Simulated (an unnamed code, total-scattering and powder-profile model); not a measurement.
## One structure, several PDFs: MgPbF4

Space group P4/mmm (no. 123), a = 3.8176 Å, c = 5.7790 Å.

| site | atom | x | y | z |
| --- | --- | --- | --- | --- |
| 1c | Pb | 1/2 | 1/2 | 0 |
| 1b | Mg | 0 | 0 | 1/2 |
| 4i | F | 0 | 1/2 | 0.2863 |

The structure is made up (other elements in a known structure type) and was relaxed with DFT (PBE) in that symmetry; it need not be stable.

G(r) = 4πr[ρ(r) − ρ₀] is calculated in real space: each pair gives a Gaussian of variance (Ui + Uj)(1 − δ₂/r² + Qbroad²r²) and weight bi bj/⟨b⟩², damped by exp(−(Qdamp r)²/2) and cut at Qmax. Base settings: neutron weights, Uiso Pb 0.0023, Mg 0.0044, F 0.0049 Å², Qmax 40 Å⁻¹, Qdamp 0.02 Å⁻¹, Qbroad 0.02 Å⁻¹, δ₂ 2 Å², r up to 20.0 Å.

Maxima of clear prominence from the shortest distance on (24 at most), r in Å (G in Å⁻²): 2.28 (2.9), 2.53 (7.2), 3.84 (3.8), 4.55 (11.3), 4.98 (-1.5), 5.40 (-1.0), 5.95 (8.1), 6.34 (0.4), 6.98 (6.5), 7.66 (-2.0), 8.01 (7.5), 8.55 (4.4), 9.07 (-0.3), 9.66 (3.5), 10.35 (8.9), 10.80 (-0.5), 11.45 (-0.1), 11.82 (0.1), 12.12 (3.5), 12.88 (2.1), 13.42 (2.2), 13.82 (8.0), 14.36 (0.6), 14.92 (2.1).

Change: Uiso to Pb 0.0046, Mg 0.0088, F 0.0098.

Maxima: 2.53 (5.4), 3.85 (3.0), 4.54 (7.8), 5.39 (-2.1), 5.95 (5.2), 6.98 (4.7), 8.02 (5.1), 8.53 (2.8), 8.98 (-0.9), 9.66 (1.8), 10.34 (7.1), 11.45 (-0.6), 12.21 (3.2), 12.84 (1.4), 13.45 (0.0), 13.84 (5.8), 14.38 (0.1), 14.89 (0.9), 16.26 (2.1), 16.72 (3.0), 17.10 (-0.5), 18.05 (4.3), 19.16 (3.4), 19.93 (3.2). Against the base, the maximum at 2.28 Å is no longer clear, the r.m.s. of G beyond 14.0 Å goes from 2.81 to 2.16 and the largest change of G is -3.6 Å⁻², at 4.5 Å. Widths go as √(Ui + Uj), so peaks sink and close shells merge.

Change: Uiso to Pb 0.0092, Mg 0.0176, F 0.0196.

Maxima: 2.52 (4.1), 3.85 (2.0), 4.53 (5.0), 5.96 (3.1), 6.96 (3.0), 8.04 (3.4), 9.68 (0.3), 10.32 (5.4), 12.20 (2.7), 12.78 (0.7), 13.85 (4.0), 14.84 (0.1), 16.17 (1.6), 16.72 (1.4), 18.07 (3.2), 19.21 (1.9). Against the base, the maximum at 2.28 Å is no longer clear, the r.m.s. of G beyond 14.0 Å goes from 2.81 to 1.64 and the largest change of G is -6.3 Å⁻², at 4.5 Å. Widths go as √(Ui + Uj), so peaks sink and close shells merge.

Measured cost of a run of the study that this comes from (unnamed code, cell relaxation, PBE, MgPbF4, 6 atoms, k-mesh 7×7×5, cutoff 420 eV): 9.7 s on 4 threads of Arm Neoverse V1, shared host.

[A formula made up here can match a known compound.]
